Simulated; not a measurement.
# B on Pt(111): change of the work function

Aim: the work function of Pt(111) at several coverages of B (top site), and the dipole that each adsorbate carries.

Program: an electronic-structure code. Level of theory: plane-wave DFT, LDA, built-in PAW, in the first sound run; inputs show where later runs differ. Results are calculated unless marked as measured.

**1. Set-up**

The cell holds 4 atoms: 4 Pt. Its edges and angles: a = 2.772 Å, b = 2.772 Å, c = 24.790 Å, α = 90.0°, β = 90.0°, γ = 60.0°. Vacuum lies along c.

Coordinates:

```cif
data_structure
_symmetry_space_group_name_H-M 'P 1'
_symmetry_Int_Tables_number 1
_cell_length_a 2.7719
_cell_length_b 2.7719
_cell_length_c 24.7896
_cell_angle_alpha 90.000
_cell_angle_beta 90.000
_cell_angle_gamma 60.000
_cell_volume 164.95
loop_
_atom_site_label
_atom_site_type_symbol
_atom_site_fract_x
_atom_site_fract_y
_atom_site_fract_z
_atom_site_occupancy
Pt1 Pt 0.00000 0.00000 0.36305 1
Pt2 Pt 0.33333 0.33333 0.45435 1
Pt3 Pt 0.66667 0.66667 0.54565 1
Pt4 Pt 0.00000 0.00000 0.63695 1
```

**2. The clean slab**

The bare slab comes first, as the zero from which every change is counted. The two lowest layers are held at bulk places and the upper ones relax. The dipole correction removes the false field that a one-sided slab makes across the periodic vacuum, so each face gets a flat vacuum level of its own.

input.yaml

```yaml
crystal:
  lattice:
    - [2.7718585823, 0.0, 0.0]
    - [1.3859292911, 2.4004999479, 0.0]
    - [0.0, 0.0, 24.7896391657]
  atoms:
    - { symbol: Pt, position: [0.0, 0.0, 0.3630549013] }
    - { symbol: Pt, position: [0.3333333333, 0.3333333333, 0.4543516338] }
    - { symbol: Pt, position: [0.6666666667, 0.6666666667, 0.5456483662] }
    - { symbol: Pt, position: [0.0, 0.0, 0.6369450987] }
kpoints:
  mp_grid: { grid: [12, 12, 1] }
hamiltonian:
  xc: lda
scf:
  occupations: { method: fermi_dirac, width: 0.1 }
  convergence: { dr2_threshold: 1.0e-08 }
efield:
  axis: 3
  dipole_correction: true
  ramp_position: 0.97
  ramp_width: 0.06
relax:
  f_tol: 0.02
  max_steps: 60
  constraints: [{ sites: [0, 1] }]
output:
  write_potential: true
  write_density: true
  volumetric_format: npy
```

Command:

```console
> dft run input.yaml --threads 4 --pin off --max-ram 12288MiB --backend cpu --events-out ev --progress --plain --runs-dir out
```

Numbers of over 12 decimals in the logs are rounded to 6 here.

What it wrote:

```text
Engine: dft, aarch64-unknown-linux-gnu
Pseudopotentials: kind: paw
Pseudopotential: Pt, paw, valence charge 18, recommended cutoff 420 eV (normal), Pt.paw
Functional definition: SPW92
  exchange = slater_x
  correlation = pw_c
Crystal: 4 atoms, lattice volume = 164.946 Å³
Basis set: ecut = 420 eV, 3263 PW (Γ)
Bands: 44, of which v1, the nominal top of the filled ones, is band 36 counted from 1 (35 counted from 0)
Symmetry: 6 space group operations
k-points: 19 of 144 (time reversal used)
Non-local potential: Pt, projectors of the file, l = 0: 3, l = 1: 2, l = 2: 2, l = 3: 1
PAW form: soft (Blöchl's): semilocal exchange-correlation on the pseudo side does not see the compensation charge
PAW frozen core: Pt, regenerated for the run's functional, and the local potential with it (the file was generated under x = pbe(κ = 0.804, μ = 0.219515), c = pbe(β = 0.066725))
PAW one-centre angular grid: Pt, 590 points (default); XC on 64 Gauss nodes
Initial density: superposition of atomic densities (neutral atoms: chi_scale 0, normalization atom), corrected by the library's trained network
Initial wavefunctions: pseudopotential atomic-orbital guess
Functional: x = slater, c = lda
SCF iter   1: F=—  HF=-48978.390099 eV  |F-HF|=—  |Δ(HF+E_count)|=         —  Δρ=6.65e-3  dr2=2.96e-1  ethr=1.77e-3  p=-0.000 e·Å  D=-7.16e-15 V/Å  ΔV_dip=0.00 eV  dr2_dipole=4.95e-7  V_vac-E_F(+/−)=5.54/5.54 eV  ⟨swp⟩=9.1  Hψ=3922  notcnv=0  defer=5
efield: sawtooth ramp at fractional position 0.9700 (set: `efield.ramp_position`, or a place that a band, a saddle search or an elastic batch's reference lends), width 0.0600; the density the first Hamiltonian is built on has a dipole p = -0.000 e·Å; the dipole correction subtracts the counter field D = -7.16e-15 V/Å, which shifts the + side's vacuum level by +0.00 eV against the − side's; the planar-averaged density in the ramp window peaks in size at 7.4e-6 e/Å³
preconditioner: auto → LDOS  [metal: Δε(μ)=0.014 eV  Ē_g=7.803 eV  σ=0.100 eV  W_gap=0.04  n_scr=18 (ndim 8)  ℏωp=18.3 eV  f_vac=0.582  D(μ)=6.53/eV (n_scr^D=50)  β→1.0]
SCF iter   2: F=—  HF=-48978.382389 eV  |F-HF|=—  |Δ(HF+E_count)|=   7.71e-3  Δρ=3.67e-3  dr2=3.23e-2  ethr=4.11e-4  p=-0.000 e·Å  D=-8.09e-6 V/Å  ΔV_dip=0.00 eV  dr2_dipole=2.18e-7  V_vac-E_F(+/−)=6.11/6.11 eV  ⟨swp⟩=2.7  Hψ=1279  notcnv=0  defer=20
SCF iter   3: F=—  HF=-48978.380374 eV  |F-HF|=—  |Δ(HF+E_count)|=   2.02e-3  Δρ=1.87e-3  dr2=3.26e-2  ethr=4.49e-5  p=0.000 e·Å  D=9.93e-6 V/Å  ΔV_dip=-0.00 eV  dr2_dipole=2.46e-8  V_vac-E_F(+/−)=5.95/5.95 eV  ⟨swp⟩=2.9  Hψ=1659  notcnv=0  defer=20
SCF iter   4: F=—  HF=-48978.377328 eV  |F-HF|=—  |Δ(HF+E_count)|=   3.05e-3  Δρ=6.06e-4  dr2=1.40e-3  ethr=4.49e-5  p=-0.000 e·Å  D=-3.51e-6 V/Å  ΔV_dip=0.00 eV  dr2_dipole=6.53e-10  V_vac-E_F(+/−)=6.07/6.07 eV  ⟨swp⟩=2.0  Hψ=1130  notcnv=0  defer=20
SCF iter   5: F=—  HF=-48978.377245 eV  |F-HF|=—  |Δ(HF+E_count)|=   8.29e-5  Δρ=2.79e-4  dr2=1.68e-4  ethr=1.94e-6  p=-0.000 e·Å  D=-6.68e-7 V/Å  ΔV_dip=0.00 eV  dr2_dipole=8.55e-10  V_vac-E_F(+/−)=6.06/6.06 eV  ⟨swp⟩=2.2  Hψ=1191  notcnv=0  defer=20
SCF iter   6: F=—  HF=-48978.377254 eV  |F-HF|=—  |Δ(HF+E_count)|=   9.03e-6  Δρ=5.05e-5  dr2=1.33e-5  ethr=2.34e-7  p=-0.000 e·Å  D=-5.00e-7 V/Å  ΔV_dip=0.00 eV  dr2_dipole=9.32e-10  V_vac-E_F(+/−)=6.05/6.05 eV  ⟨swp⟩=2.2  Hψ=1240  notcnv=0  defer=20
SCF iter   7: F=—  HF=-48978.377259 eV  |F-HF|=—  |Δ(HF+E_count)|=   4.77e-6  Δρ=2.13e-5  dr2=5.33e-7  ethr=1.85e-8  p=-0.000 e·Å  D=-2.78e-7 V/Å  ΔV_dip=0.00 eV  dr2_dipole=3.75e-10  V_vac-E_F(+/−)=6.05/6.05 eV  ⟨swp⟩=2.9  Hψ=1411  notcnv=0  defer=20
SCF iter   8: F=—  HF=-48978.377257 eV  |F-HF|=—  |Δ(HF+E_count)|=   1.11e-6  Δρ=5.30e-6  dr2=3.63e-8  ethr=7.40e-10  p=0.000 e·Å  D=9.52e-9 V/Å  ΔV_dip=-0.00 eV  dr2_dipole=4.13e-11  V_vac-E_F(+/−)=6.05/6.05 eV  ⟨swp⟩=2.9  Hψ=1666  notcnv=0  defer=11
SCF iter   9: F=-48978.377257 eV  HF=-48978.377257 eV  |F-HF|=2.57e-9  |Δ(HF+E_count)|=   7.62e-8  Δρ=1.03e-6  dr2=2.15e-9  ethr=1.39e-11  p=-0.000 e·Å  D=-6.26e-8 V/Å  ΔV_dip=0.00 eV  dr2_dipole=5.45e-12  V_vac-E_F(+/−)=6.05/6.05 eV  ⟨swp⟩=10.6  Hψ=6083  notcnv=0
SCF 1 converged in 9 iterations: F = -48978.377257 eV  dr2 = 2.15e-9
  greatest PAW one-centre occupation: 1.000 electrons in one spin orbital (limit 2), on the Pt atom at site 2 (counted from 0), in its partial waves of l = 0
relax step   1: F+E_penalty+E_count = -48978.37725747 eV  Δ(F+E_penalty+E_count) = +0.000e0 eV  max|allowed force component| = 2.075e-1 eV/Å  Δτ_max = 0.0000 Å  (9 SCF iters, accepted)
Initial density: handed on by an earlier stage of this run
Initial wavefunctions: those handed on with the density
iter 1 solved again at ethr=8.99e-4 eV; its pass at ethr=3.10e-3 eV (dr2=6.47e-1 eV) is discarded
SCF iter   1: F=—  HF=-48978.420866 eV  |F-HF|=—  |Δ(HF+E_count)|=         —  Δρ=1.32e-2  dr2=6.39e-1  ethr=8.99e-4  p=0.000 e·Å  D=3.75e-8 V/Å  ΔV_dip=-0.00 eV  dr2_dipole=1.67e-1  V_vac-E_F(+/−)=5.96/5.96 eV  ⟨swp⟩=1.6  Hψ=3420  notcnv=0  defer=13
efield: sawtooth ramp at fractional position 0.9700 (set: `efield.ramp_position`, or a place that a band, a saddle search or an elastic batch's reference lends), width 0.0600; the density the first Hamiltonian is built on has a dipole p = 0.000 e·Å; the dipole correction subtracts the counter field D = 3.75e-8 V/Å, which shifts the + side's vacuum level by -0.00 eV against the − side's; the planar-averaged density in the ramp window peaks in size at 1.7e-6 e/Å³
preconditioner: auto → LDOS  [metal: Δε(μ)=0.031 eV  Ē_g=8.023 eV  σ=0.100 eV  W_gap=0.08  n_scr=18 (ndim 8)  ℏωp=18.3 eV  f_vac=0.588  D(μ)=6.35/eV (n_scr^D=38)  β→1.0]
SCF iter   2: F=—  HF=-48978.405811 eV  |F-HF|=—  |Δ(HF+E_count)|=   1.51e-2  Δρ=6.38e-3  dr2=2.01e-1  ethr=8.88e-4  p=-0.009 e·Å  D=-1.01e-2 V/Å  ΔV_dip=0.25 eV  dr2_dipole=5.36e-2  V_vac-E_F(+/−)=6.25/6.00 eV  ⟨swp⟩=2.3  Hψ=1330  notcnv=0  defer=13
SCF iter   3: F=—  HF=-48978.382404 eV  |F-HF|=—  |Δ(HF+E_count)|=   2.34e-2  Δρ=3.48e-3  dr2=4.37e-2  ethr=2.79e-4  p=0.007 e·Å  D=7.39e-3 V/Å  ΔV_dip=-0.18 eV  dr2_dipole=3.20e-4  V_vac-E_F(+/−)=5.82/6.00 eV  ⟨swp⟩=2.8  Hψ=1448  notcnv=0  defer=13
SCF iter   4: F=—  HF=-48978.374295 eV  |F-HF|=—  |Δ(HF+E_count)|=   8.11e-3  Δρ=1.38e-3  dr2=4.22e-3  ethr=6.06e-5  p=0.003 e·Å  D=2.93e-3 V/Å  ΔV_dip=-0.07 eV  dr2_dipole=1.55e-4  V_vac-E_F(+/−)=5.93/6.01 eV  ⟨swp⟩=2.1  Hψ=1258  notcnv=0  defer=14
[...]
SCF iter   6: F=—  HF=-48978.392094 eV  |F-HF|=—  |Δ(HF+E_count)|=   2.49e-5  Δρ=7.34e-5  dr2=4.72e-5  ethr=3.38e-7  p=0.000 e·Å  D=5.38e-4 V/Å  ΔV_dip=-0.01 eV  dr2_dipole=1.08e-6  V_vac-E_F(+/−)=6.01/6.03 eV  ⟨swp⟩=2.2  Hψ=1178  notcnv=0  defer=20
SCF iter   7: F=—  HF=-48978.392100 eV  |F-HF|=—  |Δ(HF+E_count)|=   5.21e-6  Δρ=3.54e-5  dr2=1.15e-5  ethr=6.56e-8  p=0.000 e·Å  D=4.32e-4 V/Å  ΔV_dip=-0.01 eV  dr2_dipole=1.48e-8  V_vac-E_F(+/−)=6.02/6.03 eV  ⟨swp⟩=2.3  Hψ=1214  notcnv=0  defer=20
SCF iter   8: F=—  HF=-48978.392105 eV  |F-HF|=—  |Δ(HF+E_count)|=   5.48e-6  Δρ=2.09e-5  dr2=1.99e-6  ethr=1.60e-8  p=0.000 e·Å  D=4.18e-4 V/Å  ΔV_dip=-0.01 eV  dr2_dipole=1.92e-9  V_vac-E_F(+/−)=6.02/6.03 eV  ⟨swp⟩=1.3  Hψ=886  notcnv=0  defer=20
SCF iter   9: F=—  HF=-48978.392105 eV  |F-HF|=—  |Δ(HF+E_count)|=   4.40e-7  Δρ=6.12e-6  dr2=1.45e-7  ethr=2.76e-9  p=0.000 e·Å  D=4.19e-4 V/Å  ΔV_dip=-0.01 eV  dr2_dipole=1.06e-10  V_vac-E_F(+/−)=6.02/6.03 eV  ⟨swp⟩=1.9  Hψ=1147  notcnv=0  defer=20
SCF iter  10: F=—  HF=-48978.392105 eV  |F-HF|=—  |Δ(HF+E_count)|=   4.00e-8  Δρ=2.46e-6  dr2=1.79e-8  ethr=2.01e-10  p=0.000 e·Å  D=4.14e-4 V/Å  ΔV_dip=-0.01 eV  dr2_dipole=4.84e-13  V_vac-E_F(+/−)=6.02/6.03 eV  ⟨swp⟩=2.2  Hψ=1190  notcnv=0  defer=20
SCF iter  11: F=-48978.392105 eV  HF=-48978.392105 eV  |F-HF|=3.38e-9  |Δ(HF+E_count)|=   5.38e-9  Δρ=9.97e-7  dr2=5.11e-9  ethr=1.39e-11  p=0.000 e·Å  D=4.16e-4 V/Å  ΔV_dip=-0.01 eV  dr2_dipole=4.23e-10  V_vac-E_F(+/−)=6.02/6.03 eV  ⟨swp⟩=9.9  Hψ=5812  notcnv=0
SCF 3 converged in 11 iterations: F = -48978.392105 eV  dr2 = 5.11e-9
relax step   3: F+E_penalty+E_count = -48978.39210550 eV  Δ(F+E_penalty+E_count) = -1.485e-2 eV  max|allowed force component| = 3.494e-2 eV/Å  Δτ_max = 0.0862 Å  (11 SCF iters, accepted)
SCF iter   1: F=—  HF=-48978.392148 eV  |F-HF|=—  |Δ(HF+E_count)|=         —  Δρ=1.55e-4  dr2=1.13e-4  ethr=4.54e-7  p=0.000 e·Å  D=4.16e-4 V/Å  ΔV_dip=-0.01 eV  dr2_dipole=3.79e-5  V_vac-E_F(+/−)=6.02/6.03 eV  ⟨swp⟩=2.6  Hψ=1570  notcnv=0  defer=20
efield: sawtooth ramp at fractional position 0.9700 (set: `efield.ramp_position`, or a place that a band, a saddle search or an elastic batch's reference lends), width 0.0600; the density the first Hamiltonian is built on has a dipole p = 0.000 e·Å; the dipole correction subtracts the counter field D = 4.16e-4 V/Å, which shifts the + side's vacuum level by -0.01 eV against the − side's; the planar-averaged density in the ramp window peaks in size at 8.3e-7 e/Å³
preconditioner: auto → LDOS  [metal: Δε(μ)=0.066 eV  Ē_g=7.941 eV  σ=0.100 eV  W_gap=0.16  n_scr=18 (ndim 8)  ℏωp=18.3 eV  f_vac=0.586  D(μ)=6.56/eV (n_scr^D=50)  β→1.0]
SCF iter   2: F=—  HF=-48978.392144 eV  |F-HF|=—  |Δ(HF+E_count)|=   4.22e-6  Δρ=4.94e-5  dr2=5.57e-6  ethr=1.56e-7  p=0.000 e·Å  D=4.94e-4 V/Å  ΔV_dip=-0.01 eV  dr2_dipole=3.08e-8  V_vac-E_F(+/−)=6.01/6.03 eV  ⟨swp⟩=1.9  Hψ=1180  notcnv=0  defer=20
SCF iter   3: F=—  HF=-48978.392147 eV  |F-HF|=—  |Δ(HF+E_count)|=   2.58e-6  Δρ=3.59e-5  dr2=8.11e-6  ethr=7.74e-9  p=0.000 e·Å  D=4.24e-4 V/Å  ΔV_dip=-0.01 eV  dr2_dipole=9.94e-7  V_vac-E_F(+/−)=6.02/6.03 eV  ⟨swp⟩=3.0  Hψ=1807  notcnv=0  defer=20
SCF iter   4: F=—  HF=-48978.392146 eV  |F-HF|=—  |Δ(HF+E_count)|=   1.12e-6  Δρ=9.68e-6  dr2=4.06e-7  ethr=7.74e-9  p=0.000 e·Å  D=4.38e-4 V/Å  ΔV_dip=-0.01 eV  dr2_dipole=3.38e-8  V_vac-E_F(+/−)=6.02/6.03 eV  ⟨swp⟩=2.0  Hψ=1208  notcnv=0  defer=20
SCF iter   5: F=—  HF=-48978.392146 eV  |F-HF|=—  |Δ(HF+E_count)|=   4.68e-8  Δρ=4.28e-6  dr2=1.32e-7  ethr=5.63e-10  p=0.000 e·Å  D=4.58e-4 V/Å  ΔV_dip=-0.01 eV  dr2_dipole=4.51e-9  V_vac-E_F(+/−)=6.02/6.03 eV  ⟨swp⟩=3.3  Hψ=1715  notcnv=0  defer=20
SCF iter   6: F=—  HF=-48978.392145 eV  |F-HF|=—  |Δ(HF+E_count)|=   7.97e-9  Δρ=1.86e-6  dr2=3.59e-8  ethr=1.84e-10  p=0.000 e·Å  D=4.52e-4 V/Å  ΔV_dip=-0.01 eV  dr2_dipole=4.78e-10  V_vac-E_F(+/−)=6.02/6.03 eV  ⟨swp⟩=2.2  Hψ=1192  notcnv=0  defer=20
SCF iter   7: F=-48978.392145 eV  HF=-48978.392145 eV  |F-HF|=4.81e-9  |Δ(HF+E_count)|=  1.46e-10  Δρ=8.27e-7  dr2=5.11e-9  ethr=1.39e-11  p=0.000 e·Å  D=4.50e-4 V/Å  ΔV_dip=-0.01 eV  dr2_dipole=2.24e-10  V_vac-E_F(+/−)=6.02/6.03 eV  ⟨swp⟩=9.9  Hψ=5729  notcnv=0
SCF 4 converged in 7 iterations: F = -48978.392145 eV  dr2 = 5.11e-9
relax step   4: F+E_penalty+E_count = -48978.39214549 eV  Δ(F+E_penalty+E_count) = -4.000e-5 eV  max|allowed force component| = 1.472e-3 eV/Å  Δτ_max = 0.0025 Å  (7 SCF iters, accepted)
NSCF: frozen V_eff on 19 k-points
the band table was solved once a step of the walk had ended and its energy, with any forces and stress, was formed, with the checks that follow a solve (4281 applications of the Hamiltonian). They found nothing against the state; the energy, forces and stress were not computed again (output.eigenvalues in the input reference)
WARN: The output density's exchange-correlation potential varies sharply where the density is thin. Do not read a vacuum level from v_tot or v_xc, or from such a field of the output density. On a cell that repeats whose density bears no net charge and no dipole along the vacuum's axis use v_es (v_loc + v_h of the components); under efield.dipole_correction with no amplitude use v_es + v_field, which holds any externa [...]
SCF converged after 7 iterations
Free energy (F): -48978.392145 eV
Harris-Foulkes:  -48978.392145 eV  (|F-HF|=4.81e-9)
Internal energy: -48978.178339 eV  (E = F + TS)
E sigma→0 (E₀):  -48978.285242 eV
Entropy (-TS):   -0.213807 eV (-53.452 meV/atom)
Fermi energy:    4.581398 eV
Dipole field:    D = 0.000428 V/Å  (p = 0.000390 e·Å, saw-weighted, corrected)
Work function:   Φ+ = 6.0158 eV   Φ− = 6.0265 eV
Levels:          The Fermi level and band energies are counted from a zero that moves with the ramp; work functions are not
--- Per-component energies (eV) ---
  E_band       = -1853.271208
  E_kinetic    = 2550.050508
  E_local      = -127927.220707  (includes V_loc(G=0)·N_el)
  E_nonlocal   = 828.565604
  E_hartree    = 62541.337004
  E_xc         = -1038.891959
  E_vxc        = -1207.472031  (∫ρ·V_xc dr)
  E_paw        = -36710.754978  (= ΣΔE_a)
  E_vpaw       = -1179.862357  (= ΣTr[D̂ρ^β])
  E_aug_tail   = 0.000692  (compensation charges beyond the density's cutoff)
  E_efield     = 0.000000  (sawtooth field / dipole correction)
  E_vefield    = 0.001111  (∫n·V_field dr)
  E_ewald      = 50776.880020
  E_core_change = 1.855478  (= ΣΔE_core)
  E_smearing   = -0.213807  (= −TS)
  E_closure    = -0.000000  (closes the sum)
  Σ components = -48978.392145   (vs F -48978.392145, Δ=0.00e0)
--- Forces (eV/Å), atoms counted from 1 ---
  atom   1  Pt     0.00000000    -0.00000000     0.19314610
  atom   2  Pt     0.00000000     0.00000000    -0.19273483
  atom   3  Pt    -0.00000000    -0.00000000    -0.00147207
  atom   4  Pt    -0.00000000     0.00000000     0.00109660
  max |Σ_I F_I| component: 3.58e-5 eV/Å
--- Band table (eV; the first three rows and the last of 19) ---
  k-point 0: bands = [... 32 lower, 2.9218, 3.2704, 3.2704, 4.0422, 4.0422, 4.0945, 4.5861, 4.5861, ... 4 higher]
  k-point 1: bands = [... 32 lower, 2.7924, 3.1583, 3.3124, 3.4435, 3.8975, 4.0381, 4.6006, 5.0673, ... 4 higher]
  k-point 2: bands = [... 32 lower, 2.6545, 2.7153, 3.0907, 3.3351, 4.0272, 4.2779, 4.6354, 6.0902, ... 4 higher]
  k-point 18: bands = [... 32 lower, 3.8756, 4.2839, 4.2914, 4.2952, 9.3280, 9.4251, 9.4258, 10.2014, ... 4 higher]
--- Relaxed structure (4 steps of the walk, 3 accepted, 0 SCFs on fresh bases) ---
  F+E_penalty+E_count = -48978.39214549 eV   max|allowed force component| = 1.472e-3 eV/Å
  atoms:
    - { symbol: Pt, position: [0.0, 0.0, 0.363055] }
    - { symbol: Pt, position: [0.333333, 0.333333, 0.454352] }
    - { symbol: Pt, position: [0.666667, 0.666667, 0.543305] }
    - { symbol: Pt, position: [-1.3266162827028514e-18, 6.633081413514242e-19, 0.633474] }
```

It took 18 s on 4 threads of Arm Neoverse V1, shared host; peak memory 0.51 GiB.

The steps of the relaxation:

| step | energy less that of the first step (eV) | largest force component (eV/Å) |
| --- | --- | --- |
| 1 | 0.0000 | 0.2075 |
| 2 | 0.0041 | 0.3036 |
| 3 | -0.0148 | 0.0349 |
| 4 | -0.0149 | 0.0015 |

Relaxation step 2 was tried and not accepted.

The run keeps the 6 symmetry operations that it works with, so distortions that break them were not tested.

The atoms that moved most (Å):

| atom | dx | dy | dz | length |
| --- | --- | --- | --- | --- |
| Pt4 | 0.000 | 0.000 | -0.086 | 0.086 |
| Pt3 | 0.000 | 0.000 | -0.058 | 0.058 |

The relaxed structure:

```cif
data_structure
_symmetry_space_group_name_H-M 'P 1'
_symmetry_Int_Tables_number 1
_cell_length_a 2.7719
_cell_length_b 2.7719
_cell_length_c 24.7896
_cell_angle_alpha 90.000
_cell_angle_beta 90.000
_cell_angle_gamma 60.000
_cell_volume 164.95
loop_
_atom_site_label
_atom_site_type_symbol
_atom_site_fract_x
_atom_site_fract_y
_atom_site_fract_z
_atom_site_occupancy
Pt1 Pt 0.00000 0.00000 0.36305 1
Pt2 Pt 0.33333 0.33333 0.45435 1
Pt3 Pt 0.66667 0.66667 0.54330 1
Pt4 Pt 0.00000 0.00000 0.63347 1
```

Numbers from this step:

* energy at zero smearing: -48978.2852 eV
* work function, upper face: 6.016 eV
* dipole along the normal: 3.90e-4 e·Å

Running mean over 2.263 Å of the planar mean; the ramp of the sawtooth is left out. The electron's electrostatic potential energy less the Fermi level by z:

| z (Å) | electron's electrostatic potential energy less the Fermi level (eV) |
| --- | --- |
| 3.5 | 6.03 |
| 4.0 | 6.03 |
| 4.5 | 6.03 |
| 5.0 | 6.02 |
| 5.5 | 6.01 |
| 6.0 | 5.97 |
| 6.5 | 5.78 |
| 7.0 | 4.96 |
| 7.5 | 1.52 |
| 8.0 | -4.71 |
| 8.5 | -9.75 |
| 9.0 | -11.4 |
| 9.5 | -11.7 |
| 10.0 | -11.9 |
| 10.5 | -11.9 |
| 11.0 | -12.1 |
| 11.5 | -12.3 |
| 12.0 | -12.7 |
| 12.5 | -12.8 |
| 13.0 | -12.5 |
| 13.5 | -12.2 |
| 14.0 | -12.2 |
| 14.5 | -12.3 |
| 15.0 | -12.1 |
| 15.5 | -11.7 |
| 16.0 | -10.8 |
| 16.5 | -7.17 |
| 17.0 | -0.879 |
| 17.5 | 4.01 |
| 18.0 | 5.56 |
| 18.5 | 5.91 |
| 19.0 | 5.99 |
| 19.5 | 6.01 |
| 20.0 | 6.01 |
| 20.5 | 6.02 |
| 21.0 | 6.02 |
| 21.5 | 6.02 |

The relaxation took 4 steps and lowered the energy by 0.015 eV; the largest force on the free atoms ends at 0.0015 eV/Å.

The work function of the upper face is 6.02 eV.

(Continued in part 2 of 5.)

[Logs are printed without paths, hosts, clocks, repeated set-up lines and the standing remarks that a program may print on its own settings, such as how far it seeks lower states.]

[Hosts, paths, dates, database ids (printed as entryN), source tags and the programs' standing remarks are cut or masked in the printed files.]

[Maps of the electrostatic potential energy from the program leave out the sawtooth potential of an applied field or a dipole correction, so their vacuum need not be flat; planar profiles and work functions include it.]
